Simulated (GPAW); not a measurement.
# Si chain with one C atom in line: current against bias, fitted and tested on a withheld row

System: Si chain with one C atom in line, 10 Si and 1 C in the cell. Cell as run: a = 9.000, b = 9.000, c = 23.163 Å, angles 90.0, 90.0, 90.0°, 11 atoms. From the study “The basis that the transmission of a Si chain with one C atom in line needs”.

Method: GPAW LCAO, PAW setups; Landauer transmission from Green's functions with principal layers (ASE), zero bias; GPAW LCAO, PAW setups; Landauer transmission from Green's functions with principal layers (ASE), zero bias (GPAW 26.7.0). Settings shared by all rows: DZP basis, PBE, grid spacing 0.2 Å, smearing width 0.1 eV, energies (-2, 2, 0.05) eV, broadening 0.0001 eV, 1×1×4 SCF mesh, 17 k-points along the leads, period 6.6 Å, temperature 300 K. The geometry was built from estimated bond lengths and not relaxed, so the numbers describe this model structure. The currents use the zero-bias T(E) throughout, which holds only while the bias is small against the distance to the nearest feature.

Current through one cell, from the zero-bias transmission. not self-consistent under bias; the bias window is split evenly.

Computed values, one withheld:

| bias (V) | current (μA) |
| --- | --- |
| 0.1 | 16.8 |
| 0.2 | 33.5 |
| 0.5 | 83.4 |
| 1 | ? |
| 1.5 | 237.6 |
| 2 | 302.9 |

Q: Fit the rows given and predict the current at bias = 1 V.

**Law.** With a transmission fixed at zero bias and a window split evenly, the current is odd in the bias: the first term is the conductance and the next ones follow the change of the transmission across the window. In symbols, I = c1 V + c3 V³ + c5 V⁵, with current in μA.

**Fit.** Least squares on 5 rows gives c1 = 167.854, c3 = -4.331 and c5 = 0.057476.

| bias (V) | computed | fit | computed − fit |
| --- | --- | --- | --- |
| 0.1 | 16.8 | 16.78 | 0.02 |
| 0.2 | 33.5 | 33.54 | -0.04 |
| 0.5 | 83.4 | 83.39 | 0.01 |
| 1.5 | 237.6 | 237.60 | 0.00 |
| 2 | 302.9 | 302.90 | 0.00 |

In this fit the linear term is a conductance of 2.17 G₀ (G₀ = 77.48 μS).

**Prediction.** At bias = 1 V the law predicts 163.58 μA. The computed value is 163.5 μA, 0.08 below the prediction (under 0.1 % of it). The row lies between fitted rows, so this is an interpolation. The miss is 4.2 times the rms residual of the fit, 0.02.

Cost of the run (GPAW, transmission, PBE, LCAO, Si10C, 11 atoms, k-mesh 1×1×4, basis dzp, transverse mesh 1×1): 33 s of wall time on 1 thread of Arm Neoverse V1, shared host.

[Hosts, paths, dates, database ids (printed as entryN), source tags and the programs' standing remarks are cut or masked in the printed files.]
